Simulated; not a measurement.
# Meshes and cutoff for the phonons of Cs (Im-3m, 1 atom in the cell)

Wanted: convergence of the phonons of Cs (Im-3m, 1 atom in the cell) against cost.

Calculated with an electronic-structure code; DFT PBE, scalar-relativistic, plane waves, PAW.

**1. Starting point**

Symmetry: Im-3m, No. 229, cubic system. Conventional cell: a = 6.159 Å, b = 6.159 Å, c = 6.159 Å, α = 90.00°, β = 90.00°, γ = 90.00°.

**2. Relaxing to small forces for the phonons**

Phonons need a cell at rest on their own settings, so the relaxation is repeated with tight tolerances on forces and stress on the k mesh and occupations of the first response run.

Contents of input.yaml:

```yaml
crystal:
  lattice:
    - [-3.0794321637, 3.0794321637, 3.0794321637]
    - [3.0794321637, -3.0794321637, 3.0794321637]
    - [3.0794321637, 3.0794321637, -3.0794321637]
  atoms:
    - { symbol: Cs, position: [0.0, 0.0, 0.0] }
kpoints:
  mp_grid: { grid: [12, 12, 12] }
hamiltonian:
  xc: pbe
scf:
  occupations: { method: methfessel_paxton, width: 0.15 }
output:
  forces: true
  stress: true
  eigenvalues: true
relax:
  adjacent_minimum: "off"
  f_tol: 0.001
  max_steps: 60
  cell: { stress_tol: 0.01 }
```

Launch:

```console
dft run input.yaml --threads 4 --pin off --max-ram 7168MiB --backend cpu --events-out ev --progress --plain --runs-dir out
```

What it wrote:

```text
Engine: dft, aarch64-unknown-linux-gnu
Pseudopotentials: kind: paw
Pseudopotential: Cs, paw, valence charge 9, recommended cutoff 420 eV (normal), Cs.paw
Functional definition: PBE
  parameter kappa = 0.804
  parameter beta = 0.066725
  exchange = pbe_x(kappa = kappa, mu = beta*pi^2/3)
  correlation = pbe_c(beta = beta)
Crystal: 1 atoms, lattice volume = 116.808 Å³
[...]
--- Relaxed structure (1 steps of the walk, 1 accepted, 1 SCFs on fresh bases) ---
  F+E_penalty+E_count = -5670.76256024 eV   max|allowed force component| = 0.000e0 eV/Å   (the final SCF, on the basis selected at the relaxed cell)
  cell:  # Å, volume = 116.8078 Å³
    - [-3.0794321637, 3.0794321637, 3.0794321637]
    - [3.0794321637, -3.0794321637, 3.0794321637]
    - [3.0794321637, 3.0794321637, -3.0794321637]
  atoms:
    - { symbol: Cs, position: [0.0, 0.0, 0.0] }
[key lines of the parts left out:]
SCF converged after 6 iterations
Free energy (F): -5670.762560 eV
Fermi energy:    2.163930 eV
P = ⅓ Tr σ = 0.0046 GPa (0.046 kbar)
```

Run time: 3.7 s. Hardware: 4 threads of Arm Neoverse V1, shared host; peak memory 0.42 GiB.

Little changed from the start: no atom moved by 0.005 Å and no cell edge by 0.1 %.

This step gave:

- pressure: 0.004576 GPa
- volume per atom: 116.8 Å³
- gap on the k-mesh: 0 eV

The forces vanish by symmetry and the pressure is 0.005 GPa, within the tolerances set. The cell now holds 116.81 Å³/atom.

**3. Response at finite wavevector**

Stability and thermal properties need the whole zone. Linear response on a 4×4×4 q mesh gives force constants as far as a supercell of that size would.

input.yaml, the sections that differ from step 2:

```yaml
output:
  eigenvalues: true
phonons:
  method: dfpt
  qmesh: [4, 4, 4]
  temperatures: { t_max: 1000, t_step: 50 }
  qpath:
    path:
      - [[0.0, 0.0, 0.0], [0.5, -0.5, 0.5], [0.0, 0.0, 0.5], [0.0, 0.0, 0.0], [0.25, 0.25, 0.25], [0.5, -0.5, 0.5]]
      - [[0.25, 0.25, 0.25], [0.0, 0.0, 0.5]]
    npoints: 10
# crystal, kpoints, hamiltonian, scf: as in step 2
# relax: removed
```

What it wrote:

```text
[...]
Crystal: 1 atoms, lattice volume = 116.808 Å³
Basis set: ecut = 420 eV, 2243 PW (Γ), exchange–correlation on 72×72×72 points (8 copies of the dense FFT grid, shifted against one another)
Bands: 9, of which v1, the nominal top of the filled ones, is band 5 counted from 1 (4 counted from 0)
Symmetry: 48 space group operations
k-points: 72 of 1728
[...]
SCF iter   1: F=—  HF=-5670.762216 eV  |F-HF|=—  |Δ(HF+E_count)|=         —  Δρ=2.43e-4  dr2=4.07e-5  ethr=1.77e-3  ⟨swp⟩=6.0  Hψ=5256  notcnv=0
[...]
SCF iter   8: F=-5670.762560 eV  HF=-5670.762560 eV  |F-HF|=0.00e0  |Δ(HF+E_count)|=  2.46e-11  S|Δr|=    0.00e0  Δρ=2.73e-8  dr2=8.55e-13  ethr=1.00e-12  ⟨swp⟩=5.7  Hψ=2461  notcnv=0
SCF 1 converged in 8 iterations: F = -5670.762560 eV  dr2 = 8.55e-13
[...]
NSCF: frozen V_eff on 72 k-points
[...]
DFPT response loops at q = (0, 0, 0) (fractional): preconditioner auto → Kerker (q_TF=auto, 1.780 Å⁻¹) (partly filled bands, converged f_vac=0.000); β = 1.00, the filter's whole step (`scf.mixing.beta` (0.50) is not read by the response loops under this deck's `scf.mixing.preconditioner`; to damp them name `kerker` or `kerker_dos`, under which they read `scf.mixing.beta`, and type it under 1.00, their step now; both keys bind the ground state too); Broyden in place of MSR1
[...]
SCF converged after 8 iterations
[...]
Free energy (F): -5670.762560 eV
[...]
Internal energy: -5670.760014 eV  (E = F + TS)
E sigma→0 (E₀):  -5670.761924 eV
Entropy (-TS):   -0.002546 eV (-2.546 meV/atom)
Fermi energy:    2.163930 eV
[...]
--- Band table (eV; the first three rows and the last of 72) ---
[...]
--- Phonons (Γ-DFPT): 1 representative perturbation + reference (Σ response iterations 3) ---
  ASR residual: 1.086e-4 → 0.000e0 eV/Å²; symmetrization residual: 1.966e-14 eV/Å²
  ASR residual per site (eV/Å²): 1.09e-4
  Γ frequencies (cm⁻¹): 0.00 0.00 0.00
--- Phonons (arbitrary-q DFPT): 8 irreducible q on the 4×4×4 mesh ---
  q = [0.0000, 0.0000, 0.0000] (star 1, of the zone-centre solve; hermiticity 6.72e-11, symmetrization 1.68e-10): -0.00 -0.00 0.00
  q = [0.0000, 0.0000, 0.2500] (star 12, 2 solved perturbations in 1446 linear systems a pass and spin channel, the states on 936 of 1728 k-point pairs; hermiticity 1.33e-6, symmetrization 6.46e-7): 4.27 14.90 24.00
[...]
q = [0.2500, 0.2500, 0.2500] (star 2, 1 solved perturbation on 262 of 1728 k-point pairs; hermiticity 1.87e-8, symmetrization 9.36e-9): 26.18 26.18 26.18
[...]
sum rule: each row above includes the acoustic sum rule's correction from the zone centre's row sums; it moved no ω² by more than (0.47 cm⁻¹)²
  mesh force constants: q→R imaginary residual 0.00e0; ASR residual 1.086e-4 → 0.000e0 eV/Å²; symmetrization residual 1.665e-16 eV/Å²
  interpolated dispersion: 62 rows × 3 modes
  density of states and harmonic sums: on the 16×16×16 q-mesh, interpolated from the force constants of a 4×4×4 supercell (no non-analytic term)
  largest difference from the sums on the solved wave vectors: F 9.80e-3 eV, S 1.38e-5 and C_V 3.98e-6 eV/K
  zero-point energy: 0.004140 eV/cell   skipped modes (ω ≤ 0): 3   left out of the sums: 2.44e-4 of the cell's modes: C_V's classical limit lies that fraction below 3 k_B per atom; for a crystal, a wire or a layer, F and S can be off by more, and a phonons.interpolated_qmesh denser along its periods is the remedy for the sampling
```

The job ended after 3.2 min (4 threads; peak memory 3.9 GiB; 11 min of CPU time).

Reading the cycles: dr2 is the Hartree energy of the density residual (eV), the measure of convergence; HF is the Harris–Foulkes estimate of the energy, which meets the free energy F at convergence.

Numbers from this step:

```yaml
sum_rule_residual_before_enforcement: 1.09e-4 eV/Å²
lowest_frequency_on_the_path: 0 cm⁻¹
highest_frequency_on_path_mesh_or_solved_points: 35.3 cm⁻¹
mean_frequency: 22.3 cm⁻¹
debye_temperature_second_moment: 44 K
logarithmic_mean_frequency: 20.2 cm⁻¹
lowest_mode_on_the_q_mesh_acoustic_modes_at_gamma_apart: 4.27 cm⁻¹
zero_point_energy_per_atom: 4.14 meV
heat_capacity_at_300_k: 24.91 J/(mol atoms K)
vibrational_entropy_at_300_k: 83.13 J/(mol atoms K)
```

Frequencies (cm⁻¹) solved at each irreducible wavevector; negative means imaginary. Frequencies by wavevector, by row:

| q in reciprocal lattice units | star | mode 1 | mode 2 | mode 3 |
| --- | --- | --- | --- | --- |
| 0 0 0 | 1 | 0 | 0 | 0 |
| 0 0 0.25 | 12 | 4.3 | 14.9 | 24 |
| 0 0 -0.5 | 6 | 5.7 | 21.3 | 35.3 |
| 0 0.25 0.25 | 24 | 12.8 | 24.4 | 32.1 |
| 0.25 0.25 0.25 | 2 | 26.2 | 26.2 | 26.2 |
| 0.25 0.25 -0.25 | 6 | 22.1 | 22.1 | 24.5 |
| 0.25 -0.5 -0.5 | 12 | 22.5 | 27.6 | 33.8 |
| -0.5 -0.5 -0.5 | 1 | 32.7 | 32.7 | 32.7 |

Interpolated from a 4×4×4 q mesh. Phonon branches along the path, in cm⁻¹:

| point | branch 1 | branch 2 | branch 3 |
| --- | --- | --- | --- |
| Γ | 0 | 0 | 0 |
| halfway | 22 | 22 | 24 |
| H | 33 | 33 | 33 |
| halfway | 22 | 28 | 34 |
| N | 6 | 21 | 35 |
| halfway | 4 | 15 | 24 |
| Γ | 0 | 0 | 0 |
| halfway | 14 | 14 | 28 |
| P | 26 | 26 | 26 |
| halfway | 17 | 31 | 31 |
| H | 33 | 33 | 33 |
| jump to P | 26 | 26 | 26 |
| halfway | 15 | 24 | 33 |
| N | 6 | 21 | 35 |

The phonon branches as a text plot (rows in cm⁻¹):

```
     35 |                 *****                               ***
     33 |          *******     *                        ***
     32 |         ** **         *            **     **** *  **
     30 |        **    *                    *      *    *
     29 |        *     **                      *  *        *
     27 |       *        *                 *     *
     26 |       *       * *                     *      *   **
     24 |     **                 *        *    *           * *
     23 |     **         * *                     *            *
     21 |    *              ***               *       *        **
     20 |                      *  *          *              *
     18 |    *            *     *        *        *
     17 |   *                               *        *       *
     15 |                        * *
     14 |   *                              *       **
     13 |                         *     *                     *
     11 |  *               *              *
     10 |  *                       **
      8 |                   *            *                     *
      7 |                           *  *                        *
      5 | *                  ****    *  *
      4 |                        **  *
      2 |                          **  *
      1 |*                           **
         Γ           H       N        Γ         P        H|P    N
```

Symmetry leaves 8 wavevectors to solve. The lowest mode among them, the acoustic zeros apart, lies at q = (0, 0, 0.25) and is real, 4.3 cm⁻¹.

**4. Another q mesh, q mesh 2×2×2**

The q mesh is changed to 2×2×2, to see how far the force constants must reach.

input.yaml, as its differences from that of step 3:

```diff
@@ -17,3 +17,3 @@
   method: dfpt
-  qmesh: [4, 4, 4]
+  qmesh: [2, 2, 2]
   temperatures: { t_max: 1000, t_step: 50 }
```

What it wrote:

```text
[...]
Crystal: 1 atoms, lattice volume = 116.808 Å³
Basis set: ecut = 420 eV, 2243 PW (Γ), exchange–correlation on 72×72×72 points (8 copies of the dense FFT grid, shifted against one another)
Bands: 9, of which v1, the nominal top of the filled ones, is band 5 counted from 1 (4 counted from 0)
Symmetry: 48 space group operations
k-points: 72 of 1728
[...]
SCF iter   1: F=—  HF=-5670.762216 eV  |F-HF|=—  |Δ(HF+E_count)|=         —  Δρ=2.43e-4  dr2=4.07e-5  ethr=1.77e-3  ⟨swp⟩=6.0  Hψ=5256  notcnv=0
[...]
SCF iter   8: F=-5670.762560 eV  HF=-5670.762560 eV  |F-HF|=0.00e0  |Δ(HF+E_count)|=  2.46e-11  S|Δr|=    0.00e0  Δρ=2.73e-8  dr2=8.55e-13  ethr=1.00e-12  ⟨swp⟩=5.7  Hψ=2461  notcnv=0
SCF 1 converged in 8 iterations: F = -5670.762560 eV  dr2 = 8.55e-13
[...]
SCF converged after 8 iterations
[...]
Free energy (F): -5670.762560 eV
[...]
Internal energy: -5670.760014 eV  (E = F + TS)
E sigma→0 (E₀):  -5670.761924 eV
Entropy (-TS):   -0.002546 eV (-2.546 meV/atom)
Fermi energy:    2.163930 eV
[...]
--- Band table (eV; the first three rows and the last of 72) ---
[...]
ASR residual: 1.086e-4 → 0.000e0 eV/Å²; symmetrization residual: 1.966e-14 eV/Å²
  ASR residual per site (eV/Å²): 1.09e-4
  Γ frequencies (cm⁻¹): 0.00 0.00 0.00
--- Phonons (arbitrary-q DFPT): 3 irreducible q on the 2×2×2 mesh ---
[...]
interpolated dispersion: 62 rows × 3 modes
[...]
```

Wall time 30 s (4 threads); peak memory 1.4 GiB; 1.7 min of CPU time.

Read from the output:

* mean frequency: 22.2 cm⁻¹
* lowest mode on the q mesh (acoustic modes at Γ apart): 5.73 cm⁻¹
* vibrational entropy at 300 K: 83.14 J/(mol atoms K)

Frequencies (cm⁻¹) solved at each irreducible wavevector; negative means imaginary. Frequencies by wavevector, by row:

| q in reciprocal lattice units | star | mode 1 | mode 2 | mode 3 |
| --- | --- | --- | --- | --- |
| 0 0 0 | 1 | 0 | 0 | 0 |
| 0 0 -0.5 | 6 | 5.7 | 21.3 | 35.3 |
| -0.5 -0.5 -0.5 | 1 | 32.7 | 32.7 | 32.7 |

Interpolated from a 2×2×2 q mesh. The phonon branches at the labelled points (cm⁻¹):

| point | branch 1 | branch 2 | branch 3 |
| --- | --- | --- | --- |
| Γ | 0 | 0 | 0 |
| halfway | 22 | 22 | 26 |
| H | 33 | 33 | 33 |
| halfway | 24 | 28 | 34 |
| N | 6 | 21 | 35 |
| halfway | 4 | 15 | 25 |
| Γ | 0 | 0 | 0 |
| halfway | 13 | 13 | 28 |
| P | 24 | 24 | 24 |
| halfway | 18 | 31 | 31 |
| H | 33 | 33 | 33 |
| jump to P | 24 | 24 | 24 |
| halfway | 14 | 23 | 32 |
| N | 6 | 21 | 35 |

The phonon branches as a text plot (rows in cm⁻¹):

```
     35 |                ******                                **
     33 |          ******      *                        ***   *
     32 |         ** **         *            *       *** *   *
     30 |        *     *                    * *     *   *   *
     29 |       **     **                  *       *
     27 |               **                     *  *    *
     26 |     ***         *                      *         *
     24 |                        *        *     *          **
     23 |    ***         * *                   *      *    * **
     21 |                   ***   *                            **
     20 |                 *    *         *    *  *
     18 |   **                  *            *       *      *
     17 |                                         *
     15 |                        * *        *       *        *
     14 |   *                           *          *
     13 |  *                      *        *
     11 |                  *        *                         *
     10 |  *                       *      *
      8 |                   *            *                     *
      7 | *                         *  *                        *
      5 | *                  ****    *  *
      4 |                        **  *
      2 |                          **  *
      1 |*                           **
         Γ           H       N        Γ         P        H|P    N
```

The mean frequency is 22.2 cm⁻¹, -0.1 cm⁻¹ against the base run.

On this path the spectrum ends at 35.3 cm⁻¹ (at N). No branch goes imaginary on this path.

**5. Another q mesh, q mesh 3×3×3**

The q mesh is changed to 3×3×3, to see how far the force constants must reach.

input.yaml, as its differences from that of step 4:

```diff
@@ -17,3 +17,3 @@
   method: dfpt
-  qmesh: [2, 2, 2]
+  qmesh: [3, 3, 3]
   temperatures: { t_max: 1000, t_step: 50 }
```

What it wrote:

```text
[...]
Crystal: 1 atoms, lattice volume = 116.808 Å³
Basis set: ecut = 420 eV, 2243 PW (Γ), exchange–correlation on 72×72×72 points (8 copies of the dense FFT grid, shifted against one another)
Bands: 9, of which v1, the nominal top of the filled ones, is band 5 counted from 1 (4 counted from 0)
Symmetry: 48 space group operations
k-points: 72 of 1728
[...]
E sigma→0 (E₀):  -5670.761924 eV
Entropy (-TS):   -0.002546 eV (-2.546 meV/atom)
Fermi energy:    2.163930 eV
[...]
--- Band table (eV; the first three rows and the last of 72) ---
[...]
ASR residual: 1.086e-4 → 0.000e0 eV/Å²; symmetrization residual: 1.966e-14 eV/Å²
  ASR residual per site (eV/Å²): 1.09e-4
  Γ frequencies (cm⁻¹): 0.00 0.00 0.00
--- Phonons (arbitrary-q DFPT): 4 irreducible q on the 3×3×3 mesh ---
[...]
interpolated dispersion: 62 rows × 3 modes
[...]
[key lines of the parts left out:]
SCF converged after 8 iterations
Free energy (F): -5670.762560 eV
```

Elapsed: 83 s, on 4 threads; peak memory 2.3 GiB; 4.8 min of CPU time.

The mean frequency is 22.2 cm⁻¹, -0.1 cm⁻¹ against the base run.

**6. Another q mesh, q mesh 6×6×6**

The q mesh is changed to 6×6×6, to see how far the force constants must reach.

input.yaml, as its differences from that of step 5:

```diff
@@ -17,3 +17,3 @@
   method: dfpt
-  qmesh: [3, 3, 3]
+  qmesh: [6, 6, 6]
   temperatures: { t_max: 1000, t_step: 50 }
```

What it wrote:

```text
[...]
Crystal: 1 atoms, lattice volume = 116.808 Å³
Basis set: ecut = 420 eV, 2243 PW (Γ), exchange–correlation on 72×72×72 points (8 copies of the dense FFT grid, shifted against one another)
Bands: 9, of which v1, the nominal top of the filled ones, is band 5 counted from 1 (4 counted from 0)
Symmetry: 48 space group operations
k-points: 72 of 1728
[...]
ASR residual: 1.077e-4 → 0.000e0 eV/Å²; symmetrization residual: 1.966e-14 eV/Å²
  ASR residual per site (eV/Å²): 1.08e-4
  Γ frequencies (cm⁻¹): 0.00 0.00 0.00
--- Phonons (arbitrary-q DFPT): 16 irreducible q on the 6×6×6 mesh ---
[...]
q = [0.0000, 0.1667, 0.3333] (star 48, 3 solved perturbations on 1728 of 1728 k-point pairs: no pair is spared here; hermiticity 7.14e-6, symmetrization 4.38e-16): 11.63 23.37 33.13
[...]
interpolated dispersion: 62 rows × 3 modes
[...]
[key lines of the parts left out:]
SCF converged after 8 iterations
Free energy (F): -5670.762560 eV
Fermi energy:    2.163930 eV
```

Run time: 9.1 min. Hardware: 4 threads; peak memory 3.9 GiB; 33 min of CPU time.

Frequencies (cm⁻¹) solved at each irreducible wavevector; negative means imaginary. Frequencies by wavevector, by row:

| q in reciprocal lattice units | star | mode 1 | mode 2 | mode 3 |
| --- | --- | --- | --- | --- |
| 0 0 0 | 1 | 0 | 0 | 0 |
| 0 0 0.1667 | 12 | 3.1 | 10.5 | 16.5 |
| 0 0 0.3333 | 12 | 5.1 | 18.3 | 30.1 |
| 0 0 -0.5 | 6 | 5.7 | 21.3 | 35.3 |
| 0 0.1667 0.1667 | 24 | 9.5 | 16.5 | 26.5 |
| 0 0.1667 0.3333 | 48 | 11.6 | 23.4 | 33.1 |
| 0 0.3333 0.3333 | 8 | 14.2 | 30.4 | 30.4 |
| 0.1667 0.1667 0.1667 | 8 | 18.5 | 18.5 | 31.4 |
| 0.1667 0.1667 0.3333 | 12 | 19.5 | 25.2 | 31.2 |
| 0.1667 0.1667 -0.1667 | 6 | 15.1 | 15.1 | 17.9 |
| 0.1667 0.3333 -0.3333 | 24 | 16.3 | 21.9 | 29.5 |
| 0.1667 -0.5 -0.5 | 12 | 16.4 | 24.7 | 34.5 |
| 0.1667 -0.5 -0.3333 | 24 | 19.1 | 28.6 | 32.5 |
| 0.3333 0.3333 -0.3333 | 6 | 27.7 | 27.7 | 28.8 |
| 0.3333 -0.5 -0.5 | 12 | 27.7 | 30.2 | 33.1 |
| -0.5 -0.5 -0.5 | 1 | 32.7 | 32.7 | 32.7 |

The mean frequency is 22.3 cm⁻¹, +0.0 cm⁻¹ against the base run.

**7. Side by side**

Times are for 4 threads of Arm Neoverse V1, shared host. Results by setting:

| no. | q mesh | k-mesh | mean frequency (cm⁻¹) | zero-point energy per atom (meV) | lowest frequency on the path (cm⁻¹) | time | memory (GiB) |
| --- | --- | --- | --- | --- | --- | --- | --- |
| 1 | 2×2×2 | 12×12×12 | 22.2 | 4.14 | 0 | 30 s | 1.4 |
| 2 | 3×3×3 | 12×12×12 | 22.2 | 4.14 | 0 | 83 s | 2.3 |
| 3 | 6×6×6 | 12×12×12 | 22.3 | 4.14 | 0 | 9.1 min | 3.9 |

The runs together. Table of phonon density of states by wavenumber; read off at these points; values in 1/cm⁻¹/cell:

| wavenumber (cm⁻¹) | 2×2×2, 12×12×12 | 3×3×3, 12×12×12 | 6×6×6, 12×12×12 |
| --- | --- | --- | --- |
| 0.5 | 5.3e-4 | 0.00101 | 4.6e-4 |
| 1.5 | 0.00157 | 0.00161 | 0.00114 |
| 2.5 | 0.00291 | 0.00383 | 0.0029 |
| 4.5 | 0.0117 | 0.0140 | 0.0142 |
| 5.5 | 0.0243 | 0.0246 | 0.0271 |
| 6.5 | 0.0436 | 0.0391 | 0.0446 |
| 7.5 | 0.0585 | 0.0534 | 0.0521 |
| 8.5 | 0.0615 | 0.0592 | 0.0585 |
| 10.5 | 0.0754 | 0.0745 | 0.0756 |
| 11.5 | 0.0868 | 0.0852 | 0.0844 |
| 12.5 | 0.0955 | 0.0947 | 0.0954 |
| 13.5 | 0.108 | 0.110 | 0.108 |
| 14.5 | 0.101 | 0.105 | 0.101 |
| 16.5 | 0.0807 | 0.0824 | 0.0804 |
| 17.5 | 0.0805 | 0.0806 | 0.0808 |
| 18.5 | 0.0824 | 0.0836 | 0.0829 |
| 19.5 | 0.0891 | 0.0904 | 0.0864 |
| 21.5 | 0.133 | 0.126 | 0.118 |
| 22.5 | 0.129 | 0.122 | 0.120 |
| 23.5 | 0.117 | 0.115 | 0.118 |
| 24.5 | 0.108 | 0.113 | 0.115 |
| 25.5 | 0.0960 | 0.107 | 0.112 |
| 27.5 | 0.0922 | 0.0978 | 0.0974 |
| 28.5 | 0.0905 | 0.0939 | 0.0964 |
| 29.5 | 0.0991 | 0.100 | 0.0999 |
| 30.5 | 0.127 | 0.113 | 0.116 |
| 31.5 | 0.178 | 0.170 | 0.170 |
| 32.5 | 0.242 | 0.253 | 0.262 |
| 33.5 | 0.158 | 0.143 | 0.143 |
| 34.5 | 0.0729 | 0.0731 | 0.0736 |
| 35.5 | 0.00271 | 0.00538 | 0.00445 |

The runs together, line C_V. Table of C_V by temperature; values in J/mol-atom/K:

| temperature (K) | 2×2×2, 12×12×12 | 3×3×3, 12×12×12 | 6×6×6, 12×12×12 |
| --- | --- | --- | --- |
| 0 | 0 | 0 | 0 |
| 50 | 24.0 | 24.0 | 24.0 |
| 100 | 24.7 | 24.7 | 24.7 |
| 150 | 24.8 | 24.8 | 24.8 |
| 200 | 24.9 | 24.9 | 24.9 |
| 250 | 24.9 | 24.9 | 24.9 |
| 300 | 24.9 | 24.9 | 24.9 |
| 350 | 24.9 | 24.9 | 24.9 |
| 400 | 24.9 | 24.9 | 24.9 |
| 450 | 24.9 | 24.9 | 24.9 |
| 500 | 24.9 | 24.9 | 24.9 |
| 550 | 24.9 | 24.9 | 24.9 |
| 600 | 24.9 | 24.9 | 24.9 |
| 650 | 24.9 | 24.9 | 24.9 |
| 700 | 24.9 | 24.9 | 24.9 |
| 750 | 24.9 | 24.9 | 24.9 |
| 800 | 24.9 | 24.9 | 24.9 |
| 850 | 24.9 | 24.9 | 24.9 |
| 900 | 24.9 | 24.9 | 24.9 |
| 950 | 24.9 | 24.9 | 24.9 |
| 1000 | 24.9 | 24.9 | 24.9 |

[end of part 1 of 3]

[Long decimals in the printed logs are rounded to 6 places.]

[Logs are printed without paths, hosts, clocks, repeated set-up lines and the standing remarks that a program may print on its own settings, such as how far it seeks lower states.]

[Hosts, paths, dates, database ids (printed as entryN), source tags and the programs' standing remarks are cut or masked in the printed files.]

[Where the starting crystal was built by hand or by swapping elements, it need not be the compound's stable phase.]
